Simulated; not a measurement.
# Levels of theory for the phonons of ReS (built on the sites of a database entry of MnS)

Aim: how much do the phonons of ReS (built on the sites of a database entry of MnS) hang on the functional and the potentials, and what does each cost?

Method: DFT PBEsol, scalar-relativistic, plane waves, PAW, in the first sound run; inputs show where later runs differ.

Most raw output is cut from this account.

The structure was built from a prototype and need not be the compound's stable phase.

**1. The starting structure**

Symmetry: F-43m, No. 216, cubic system. Conventional cell: a = 5.875 Å, b = 5.875 Å, c = 5.875 Å, α = 90.00°, β = 90.00°, γ = 90.00°. Nearest to Re lie 4 S at 2.54 Å. S has 4 Re at 2.54 Å nearest. Farther neighbours and most contacts between anions are not listed.

**2. Coarse relaxation**

A rough relaxation comes first, because large forces or stress need no tight tolerances yet.

Contents of input.yaml:

```yaml
crystal:
  lattice:
    - [0.0, 2.93757, 2.93757]
    - [2.93757, 0.0, 2.93757]
    - [2.93757, 2.93757, 0.0]
  atoms:
    - { symbol: Re, position: [0.0, 0.0, 0.0] }
    - { symbol: S, position: [0.25, 0.25, 0.25] }
kpoints:
  mp_grid: { grid: [6, 6, 6] }
hamiltonian:
  xc: pbesol
scf:
  occupations: { method: gaussian, width: 0.1 }
output:
  forces: true
  stress: true
  eigenvalues: true
relax:
  adjacent_minimum: "off"
  f_tol: 0.05
  max_steps: 80
  cell: { stress_tol: 0.5 }
```

On the command line:

```bash
> dft run input.yaml --threads 8 --pin off --max-ram 14336MiB --backend cpu --events-out ev --progress --plain --runs-dir out
```

Elapsed: 1.9 s, on 8 threads of Arm Neoverse V1, shared host; peak memory 0.37 GiB; 9.6 s of CPU time.

This run has no spin polarisation although its electron count is odd.

The steps of the relaxation:

| step | energy less that of the first step (eV) | largest force component (eV/Å) | pressure (GPa) | volume (Å³) |
| --- | --- | --- | --- | --- |
| 1 | 0.0000 | 0.0000 | -29.98 | 50.70 |
| 2 | -1.2647 | 0.0000 | -26.09 | 43.64 |
| 3 | -2.0684 | 0.0000 | -11.56 | 37.27 |
| 4 | -2.1296 | 0.0000 | 8.67 | 33.40 |
| 5 | -2.1650 | 0.0000 | -0.14 | 34.80 |
| 6* | -2.1623 | 0.0000 | -0.18 | 34.80 |

Relaxation steps marked * repeat the geometry before them on a plane-wave basis chosen anew for their cell, so energy and pressure can jump there.

The run keeps the 24 symmetry operations that it works with, so distortions that break them were not tested.

| conventional cell, symmetrised | before | after | change |
| --- | --- | --- | --- |
| a (Å) | 5.875 | 5.183 | -11.8 % |
| b (Å) | 5.875 | 5.183 | -11.8 % |
| c (Å) | 5.875 | 5.183 | -11.8 % |
| volume (Å³/atom) | 25.35 | 17.40 | -31.4 % |

The relaxed structure:

```
Re S
1.0
     0.00000    2.59135    2.59135
     2.59135    0.00000    2.59135
     2.59135    2.59135    0.00000
Re S
1 1
Direct
  0.00000 0.00000 0.00000
  0.25000 0.25000 0.25000
```

This step gave:

| Quantity | Value |
| --- | --- |
| pressure | -0.1752 GPa |
| volume per atom | 17.40 Å³ |
| gap on the k-mesh | 0 eV |

In this step the volume went from 25.35 to 17.40 Å³/atom.

**3. Relaxation**

Harmonic phonons are second derivatives at a point where the forces vanish, and they are wanted at zero stress, so atoms and cell are relaxed first.

Contents of input.yaml:

```yaml
crystal:
  lattice:
    - [0.0, 2.5913473037, 2.5913473037]
    - [2.5913473037, 0.0, 2.5913473037]
    - [2.5913473037, 2.5913473037, 0.0]
  atoms:
    - { symbol: Re, position: [0.0, 0.0, 0.0] }
    - { symbol: S, position: [0.25, 0.25, 0.25] }
kpoints:
  mp_grid: { grid: [14, 14, 14] }
hamiltonian:
  xc: pbesol
scf:
  occupations: { method: gaussian, width: 0.1 }
output:
  forces: true
  stress: true
  eigenvalues: true
  write_density: true
  write_potential: true
  elf: true
  volumetric_format: npy
relax:
  adjacent_minimum: "off"
  f_tol: 0.005
  max_steps: 80
  cell: { stress_tol: 0.05 }
```

It took 2.8 s on 8 threads; peak memory 0.44 GiB; 19 s of CPU time.

Little changed from the start: no atom moved by 0.005 Å and no cell edge by 0.1 %.

This step gave:

```
pressure        : -0.01548 GPa
volume per atom : 17.42 Å³
```

Valence density in the ac plane of a cell with a along [110], b along [-110] and c along [001] of the cube at fractional y = 0.000, with atoms of Re and S within 0.2 Å of it. It is the smooth field of the valence electrons, not physical close to the nuclei.

Ten even steps from '_' (0.0 e/Å³) to '@' (6.7 e/Å³), each cell a mean:
```
@@**::________..==%%@@**::________..==%%
++::..............==++::..............==
..__............__....__............__..
______..____....__________..____....____
______........____________........______
________....________________....________
________________________________________
________________________________________
________________________________________
________________________________________
________________________________________
::..______________::::..______________::
##==..__________::**##==..__________::**
@@##::________..++@@@@##::________..++@@
```
Columns run along a (7.3 Å), rows up along c (5.2 Å), edges of the conventional cell, whose origin can differ from the input's. Atoms in or near the plane, at fractional coordinates: Re at (0.50, 0.00), Re at (0.00, 0.00), S at (0.75, 0.75), S at (0.25, 0.75).

ELF in the ac plane of a cell with a along [110], b along [-110] and c along [001] of the cube at fractional y = 0.000, with atoms of Re and S within 0.2 Å of it. It is the smooth field of the valence electrons, not physical close to the nuclei.

Ten even steps from '_' (0.02) to '@' (0.81), each cell a mean:
```
####==++##%%**==**######==++##%%**==**##
%%++++@@@@%%@@**==##%%++++@@@@%%@@**==##
++==##@@++--%%@@++==++==##@@++--%%@@++==
--==%%%%::__**@@**----==%%%%::__**@@**--
..--**%%****####==::..--**%%****####==::
__..--##%%@@%%++::____..--##%%@@%%++::__
____..==++**++::________..==++**++::____
______..::--::..__________..::--::..____
______..........__________..........____
::................::::................::
--::............::----::............::--
**==............::++**==............::++
%%##--..::::....++%%%%##--..::::....++%%
++%%++::--==----####++%%++::--==----####
```
Columns run along a (7.3 Å), rows up along c (5.2 Å), edges of the conventional cell, whose origin can differ from the input's. Atoms in or near the plane, at fractional coordinates: Re at (0.50, 0.00), Re at (0.00, 0.00), S at (0.75, 0.75), S at (0.25, 0.75).

Electrostatic potential energy in the ac plane of a cell with a along [110], b along [-110] and c along [001] of the cube at fractional y = 0.000, with atoms of Re and S within 0.2 Å of it. With pseudopotentials it is smooth inside the atoms' cores, unlike the true potential.

Ten even steps from '_' (-53 eV) to '@' (18 eV), each cell a mean:
```
__..++%%%%%%%%##::____..++%%%%%%%%##::__
::==####++++**##++--::==####++++**##++--
##%%%%++======##%%####%%%%++======##%%##
@@@@%%====++--**@@@@@@@@%%====++--**@@@@
@@@@%%**==--==%%@@@@@@@@%%**==--==%%@@@@
@@@@@@%%##**%%@@@@@@@@@@@@%%##**%%@@@@@@
@@@@@@@@@@@@@@@@@@@@@@@@@@@@@@@@@@@@@@@@
@@@@@@@@@@@@@@@@@@@@@@@@@@@@@@@@@@@@@@@@
@@@@@@@@@@@@@@@@@@@@@@@@@@@@@@@@@@@@@@@@
@@@@@@@@@@@@@@@@@@@@@@@@@@@@@@@@@@@@@@@@
%%@@@@@@@@@@@@@@@@%%%%@@@@@@@@@@@@@@@@%%
++**%%@@@@@@@@@@##++++**%%@@@@@@@@@@##++
__::**@@@@@@@@%%==..__::**@@@@@@@@%%==..
____++%%@@@@@@##::______++%%@@@@@@##::__
```
Columns run along a (7.3 Å; values clipped at the 3rd and 97th percentile), rows up along c (5.2 Å), edges of the conventional cell, whose origin can differ from the input's. Atoms in or near the plane, at fractional coordinates: Re at (0.50, 0.00), Re at (0.00, 0.00), S at (0.75, 0.75), S at (0.25, 0.75).

In this step the volume went from 17.40 to 17.42 Å³/atom.

**4. Relaxing to small forces for the phonons**

Phonons need a cell at rest on their own settings, so the relaxation is repeated with tight tolerances on forces and stress, using the mesh and the filling of the phonon run that follows.

Contents of input.yaml:

```yaml
crystal:
  lattice:
    - [0.0, 2.592151664, 2.592151664]
    - [2.592151664, 0.0, 2.592151664]
    - [2.592151664, 2.592151664, 0.0]
  atoms:
    - { symbol: Re, position: [0.0, 0.0, 0.0] }
    - { symbol: S, position: [0.25, 0.25, 0.25] }
kpoints:
  mp_grid: { grid: [16, 16, 16] }
hamiltonian:
  xc: pbesol
scf:
  occupations: { method: methfessel_paxton, width: 0.2 }
output:
  forces: true
  stress: true
  eigenvalues: true
relax:
  adjacent_minimum: "off"
  f_tol: 0.001
  max_steps: 60
  cell: { stress_tol: 0.01 }
```

Run time: 3.6 s. Hardware: 8 threads; peak memory 0.47 GiB.

Little changed from the start: no atom moved by 0.005 Å and no cell edge by 0.1 %.

This step gave:

- pressure: 0.005554 GPa
- volume per atom: 17.41 Å³

The forces vanish by symmetry and the pressure is 0.006 GPa, within the tolerances set. The cell now holds 17.41 Å³/atom.

**5. Phonons at this level, cutoff 420 eV, level PBEsol, PAW**

Phonons at the base level, against which the other rungs are read.

Contents of input.yaml:

```yaml
crystal:
  lattice:
    - [0.0, 2.5919131792, 2.5919131792]
    - [2.5919131792, 0.0, 2.5919131792]
    - [2.5919131792, 2.5919131792, 0.0]
  atoms:
    - { symbol: Re, position: [0.0, 0.0, 0.0] }
    - { symbol: S, position: [0.25, 0.25, 0.25] }
kpoints:
  mp_grid: { grid: [16, 16, 16] }
hamiltonian:
  xc: pbesol
scf:
  occupations: { method: methfessel_paxton, width: 0.2 }
output:
  eigenvalues: true
phonons:
  method: dfpt
  qmesh: [2, 2, 2]
  temperatures: { t_max: 1000, t_step: 50 }
  qpath:
    path:
      - [[0.0, 0.0, 0.0], [-0.5, -0.5, 0.0], [-0.375, -0.375, 0.25]]
      - [[-0.375, 0.0, 0.375], [0.0, 0.0, 0.0], [0.0, 0.0, 0.5], [-0.5, -0.25, 0.25], [-0.5, -0.5, 0.0]]
    npoints: 10
```

It took 37 s on 8 threads; peak memory 1.6 GiB.

This step gave:

```yaml
sum_rule_residual_before_enforcement: 5.20e-5 eV/Å²
lowest_frequency_on_the_path: -52.90 cm⁻¹
point_group: -43m
highest_frequency_on_the_path_or_at_a_solved_wavevector: 425.8 cm⁻¹
highest_optical_mode_at_the_zone_centre_no_lo_to_term: 423.1 cm⁻¹
lowest_optical_zone_centre_mode: 423.1 cm⁻¹
lowest_mode_on_the_q_mesh_acoustic_modes_at_gamma_apart: -28.85 cm⁻¹
```

Patterns of degenerate modes are one choice out of their space. Modes at Γ, with each element's share of the kinetic energy:

| mode | frequency (cm⁻¹) | symmetry | Re % | S % |
| --- | --- | --- | --- | --- |
| 1 | 0.0 | acoustic | 85 | 15 |
| 2 | 0.0 | acoustic | 85 | 15 |
| 3 | 0.0 | acoustic | 85 | 15 |
| 4 | 423.1 | T2 | 15 | 85 |
| 5 | 423.1 | T2 | 15 | 85 |
| 6 | 423.1 | T2 | 15 | 85 |

Displacements in mode 6 (423.1 cm⁻¹), the largest set to 1:
```
Re1 -0.17  0.00  0.00
S2   1.00  0.00  0.00
```

Interpolated from a 2×2×2 q mesh, rough between the solved points. The phonon branches at the labelled points (cm⁻¹):

| point | branch 1 | branch 2 | branch 3 | branch 4 | branch 5 | branch 6 |
| --- | --- | --- | --- | --- | --- | --- |
| Γ | 0 | 0 | 0 | 423 | 423 | 423 |
| halfway | 14 | 14 | 98 | 415 | 415 | 420 |
| X | 32 | 32 | 141 | 398 | 398 | 408 |
| halfway | 23 | 29 | 145 | 394 | 399 | 412 |
| U | -12 | 19 | 149 | 393 | 404 | 419 |
| jump to K | -12 | 19 | 149 | 393 | 404 | 419 |
| halfway | -24 | -21 | 106 | 414 | 419 | 425 |
| Γ | 0 | 0 | 0 | 423 | 423 | 423 |
| halfway | -20 | -20 | 88 | 421 | 421 | 423 |
| L | -29 | -29 | 122 | 419 | 419 | 423 |
| halfway | -39 | 25 | 140 | 402 | 411 | 424 |
| W | -53 | 55 | 154 | 390 | 402 | 420 |
| halfway | -33 | 45 | 148 | 393 | 400 | 415 |
| X | 32 | 32 | 141 | 398 | 398 | 408 |

Acoustic zeros apart, the lowest mode solved is imaginary, 28.9i cm⁻¹, so the energy falls along it.

**6. Relaxation at the next level, cutoff 420 eV, level LDA, PAW**

LDA is the simplest rung. It overbinds, so a smaller cell is to be expected. The cell is relaxed at this level first, starting from the base cell; the level goes from PBEsol, PAW to LDA, PAW.

This step: DFT LDA, scalar-relativistic, plane waves, PAW.

input.yaml, the sections that differ from step 5:

```yaml
hamiltonian:
  xc: lda
output:
  forces: true
  stress: true
  eigenvalues: true
relax:
  adjacent_minimum: "off"
  f_tol: 0.001
  max_steps: 60
  cell: { stress_tol: 0.01 }
# crystal, kpoints, scf: as in step 5
# phonons: removed
```

Run time: 6.3 s. Hardware: 8 threads; peak memory 0.47 GiB.

Step by step:

| step | energy less that of the first step (eV) | largest force component (eV/Å) | pressure (GPa) | volume (Å³) |
| --- | --- | --- | --- | --- |
| 1 | 0.0000 | 0.0000 | -3.16 | 34.83 |
| 2 | -0.0057 | 0.0000 | 0.35 | 34.21 |
| 3 | -0.0058 | 0.0000 | -0.01 | 34.27 |
| 4* | -0.0056 | 0.0000 | -0.01 | 34.27 |
| 5 | -0.0056 | 0.0000 | 0.00 | 34.27 |
| 6* | -0.0056 | 0.0000 | 0.00 | 34.27 |

Relaxation steps marked * repeat the geometry before them on a plane-wave basis chosen anew for their cell, so energy and pressure can jump there.

The run keeps the 24 symmetry operations that it works with, so distortions that break them were not tested.

| conventional cell, symmetrised | before | after | change |
| --- | --- | --- | --- |
| a (Å) | 5.184 | 5.156 | -0.5 % |
| b (Å) | 5.184 | 5.156 | -0.5 % |
| c (Å) | 5.184 | 5.156 | -0.5 % |
| volume (Å³/atom) | 17.41 | 17.13 | -1.6 % |

Final coordinates:

```cif
data_structure
_symmetry_space_group_name_H-M 'P 1'
_symmetry_Int_Tables_number 1
_cell_length_a 3.6459
_cell_length_b 3.6459
_cell_length_c 3.6459
_cell_angle_alpha 60.000
_cell_angle_beta 60.000
_cell_angle_gamma 60.000
_cell_volume 34.27
loop_
_atom_site_label
_atom_site_type_symbol
_atom_site_fract_x
_atom_site_fract_y
_atom_site_fract_z
_atom_site_occupancy
Re1 Re 0.00000 0.00000 0.00000 1
S2 S 0.25000 0.25000 0.25000 1
```

Numbers from this step:

```
pressure        : -3.85e-5 GPa
volume per atom : 17.13 Å³
```

The volume is 17.13 Å³/atom, -1.6 % against the base level.

The cell shrank by 1.6 % in volume.

**7. Phonons at this level, cutoff 420 eV, level LDA, PAW**

Phonons at this level's own cell.

Contents of input.yaml:

```yaml
crystal:
  lattice:
    - [0.0, 2.5780599885, 2.5780599885]
    - [2.5780599885, 0.0, 2.5780599885]
    - [2.5780599885, 2.5780599885, 0.0]
  atoms:
    - { symbol: Re, position: [0.0, 0.0, 0.0] }
    - { symbol: S, position: [0.25, 0.25, 0.25] }
kpoints:
  mp_grid: { grid: [16, 16, 16] }
hamiltonian:
  xc: lda
scf:
  occupations: { method: methfessel_paxton, width: 0.2 }
output:
  eigenvalues: true
phonons:
  method: dfpt
  qmesh: [2, 2, 2]
  temperatures: { t_max: 1000, t_step: 50 }
  qpath:
    path:
      - [[0.0, 0.0, 0.0], [-0.5, -0.5, 0.0], [-0.375, -0.375, 0.25]]
      - [[-0.375, 0.0, 0.375], [0.0, 0.0, 0.0], [0.0, 0.0, 0.5], [-0.5, -0.25, 0.25], [-0.5, -0.5, 0.0]]
    npoints: 10
```

Run time: 35 s. Hardware: 8 threads; peak memory 1.5 GiB.

The highest optical mode at the zone centre (no LO-TO term) is 430.4 cm⁻¹, +7.3 cm⁻¹ against the base run, at a volume -1.6 % from the base. Acoustic zeros apart, the lowest mode solved is imaginary, 29.6i cm⁻¹, so the energy falls along it.

**8. Relaxation at the next level, cutoff 420 eV, level PBE, PAW**

PBE is the common GGA; it tends to give cells a little large. The cell is relaxed at this level first, starting from the base cell; the level goes from PBEsol, PAW to PBE, PAW.

This step: DFT PBE, scalar-relativistic, plane waves, PAW.

Contents of input.yaml:

```yaml
crystal:
  lattice:
    - [0.0, 2.5919131792, 2.5919131792]
    - [2.5919131792, 0.0, 2.5919131792]
    - [2.5919131792, 2.5919131792, 0.0]
  atoms:
    - { symbol: Re, position: [0.0, 0.0, 0.0] }
    - { symbol: S, position: [0.25, 0.25, 0.25] }
kpoints:
  mp_grid: { grid: [16, 16, 16] }
hamiltonian:
  xc: pbe
scf:
  occupations: { method: methfessel_paxton, width: 0.2 }
output:
  forces: true
  stress: true
  eigenvalues: true
relax:
  adjacent_minimum: "off"
  f_tol: 0.001
  max_steps: 60
  cell: { stress_tol: 0.01 }
```

It took 5.6 s on 8 threads; peak memory 0.48 GiB.

Relaxation path:

| step | energy less that of the first step (eV) | largest force component (eV/Å) | pressure (GPa) | volume (Å³) |
| --- | --- | --- | --- | --- |
| 1 | 0.0000 | 0.0000 | 5.79 | 34.83 |
| 2 | -0.0183 | 0.0000 | -0.35 | 35.97 |
| 3 | -0.0184 | 0.0000 | -0.02 | 35.90 |
| 4 | -0.0184 | 0.0000 | 0.00 | 35.90 |
| 5* | -0.0189 | 0.0000 | 0.00 | 35.90 |

Relaxation steps marked * repeat the geometry before them on a plane-wave basis chosen anew for their cell, so energy and pressure can jump there.

Forces are held to the 24 operations that the run works with; a distortion that breaks them can't arise in this run.

| conventional cell, symmetrised | before | after | change |
| --- | --- | --- | --- |
| a (Å) | 5.184 | 5.237 | +1.0 % |
| b (Å) | 5.184 | 5.237 | +1.0 % |
| c (Å) | 5.184 | 5.237 | +1.0 % |
| volume (Å³/atom) | 17.41 | 17.95 | +3.1 % |

Final coordinates:

```cif
data_structure
_symmetry_space_group_name_H-M 'P 1'
_symmetry_Int_Tables_number 1
_cell_length_a 3.7028
_cell_length_b 3.7028
_cell_length_c 3.7028
_cell_angle_alpha 60.000
_cell_angle_beta 60.000
_cell_angle_gamma 60.000
_cell_volume 35.90
loop_
_atom_site_label
_atom_site_type_symbol
_atom_site_fract_x
_atom_site_fract_y
_atom_site_fract_z
_atom_site_occupancy
Re1 Re 0.00000 0.00000 0.00000 1
S2 S 0.25000 0.25000 0.25000 1
```

The volume is 17.95 Å³/atom, +3.1 % against the base level.

**9. Phonons at this level, cutoff 420 eV, level PBE, PAW**

Contents of input.yaml:

```yaml
crystal:
  lattice:
    - [0.0, 2.6182994285, 2.6182994285]
    - [2.6182994285, 0.0, 2.6182994285]
    - [2.6182994285, 2.6182994285, 0.0]
  atoms:
    - { symbol: Re, position: [0.0, 0.0, 0.0] }
    - { symbol: S, position: [0.25, 0.25, 0.25] }
kpoints:
  mp_grid: { grid: [16, 16, 16] }
hamiltonian:
  xc: pbe
scf:
  occupations: { method: methfessel_paxton, width: 0.2 }
output:
  eigenvalues: true
phonons:
  method: dfpt
  qmesh: [2, 2, 2]
  temperatures: { t_max: 1000, t_step: 50 }
  qpath:
    path:
      - [[0.0, 0.0, 0.0], [-0.5, -0.5, 0.0], [-0.375, -0.375, 0.25]]
      - [[-0.375, 0.0, 0.375], [0.0, 0.0, 0.0], [0.0, 0.0, 0.5], [-0.5, -0.25, 0.25], [-0.5, -0.5, 0.0]]
    npoints: 10
```

Run time: 38 s. Hardware: 8 threads; peak memory 1.6 GiB.

The highest optical mode at the zone centre (no LO-TO term) is 405.6 cm⁻¹, -17.5 cm⁻¹ against the base run, at a volume +3.1 % from the base. Acoustic zeros apart, the lowest mode solved is imaginary, 15.0i cm⁻¹, so the energy falls along it.

**10. Relaxation at the next level, cutoff 500 eV, level r2SCAN, PAW**

The meta-GGA r2SCAN uses the kinetic energy density and often gives cells nearer experiment than a GGA. The cell is relaxed at this level first, starting from the base cell; the level goes from PBEsol, PAW to r2SCAN, PAW, with a cutoff of 500 eV.

This step: DFT r2SCAN, scalar-relativistic, plane waves, PAW.

Contents of input.yaml:

```yaml
crystal:
  lattice:
    - [0.0, 2.5919131792, 2.5919131792]
    - [2.5919131792, 0.0, 2.5919131792]
    - [2.5919131792, 2.5919131792, 0.0]
  atoms:
    - { symbol: Re, position: [0.0, 0.0, 0.0] }
    - { symbol: S, position: [0.25, 0.25, 0.25] }
kpoints:
  mp_grid: { grid: [16, 16, 16] }
hamiltonian:
  xc: r2scan
scf:
  occupations: { method: methfessel_paxton, width: 0.2 }
output:
  forces: true
  stress: true
  eigenvalues: true
relax:
  adjacent_minimum: "off"
  f_tol: 0.001
  max_steps: 60
  cell: { stress_tol: 0.01 }
```

It took 9.4 s on 8 threads; peak memory 0.57 GiB.

The steps of the relaxation:

| step | energy less that of the first step (eV) | largest force component (eV/Å) | pressure (GPa) | volume (Å³) |
| --- | --- | --- | --- | --- |
| 1 | 0.0000 | 0.0000 | 2.81 | 34.83 |
| 2 | -0.0042 | 0.0000 | -0.24 | 35.38 |
| 3 | -0.0043 | 0.0000 | -0.01 | 35.33 |
| 4* | -0.0044 | 0.0000 | 0.00 | 35.33 |

Relaxation steps marked * repeat the geometry before them on a plane-wave basis chosen anew for their cell, so energy and pressure can jump there.

The run keeps the 24 symmetry operations that it works with, so distortions that break them were not tested.

| conventional cell, symmetrised | before | after | change |
| --- | --- | --- | --- |
| a (Å) | 5.184 | 5.209 | +0.5 % |
| b (Å) | 5.184 | 5.209 | +0.5 % |
| c (Å) | 5.184 | 5.209 | +0.5 % |
| volume (Å³/atom) | 17.41 | 17.67 | +1.5 % |

The relaxed structure:

```cif
data_structure
_symmetry_space_group_name_H-M 'P 1'
_symmetry_Int_Tables_number 1
_cell_length_a 3.6833
_cell_length_b 3.6833
_cell_length_c 3.6833
_cell_angle_alpha 60.000
_cell_angle_beta 60.000
_cell_angle_gamma 60.000
_cell_volume 35.33
loop_
_atom_site_label
_atom_site_type_symbol
_atom_site_fract_x
_atom_site_fract_y
_atom_site_fract_z
_atom_site_occupancy
Re1 Re 0.00000 0.00000 0.00000 1
S2 S 0.25000 0.25000 0.25000 1
```

The volume is 17.67 Å³/atom, +1.5 % against the base level.

The cell grew by 1.5 % in volume.

(Part 1 of 2 ends here.)

[Logs are printed without paths, hosts, clocks, repeated set-up lines and the standing remarks that a program may print on its own settings, such as how far it seeks lower states.]

[Hosts, paths, dates, database ids (printed as entryN), source tags and the programs' standing remarks are cut or masked in the printed files.]
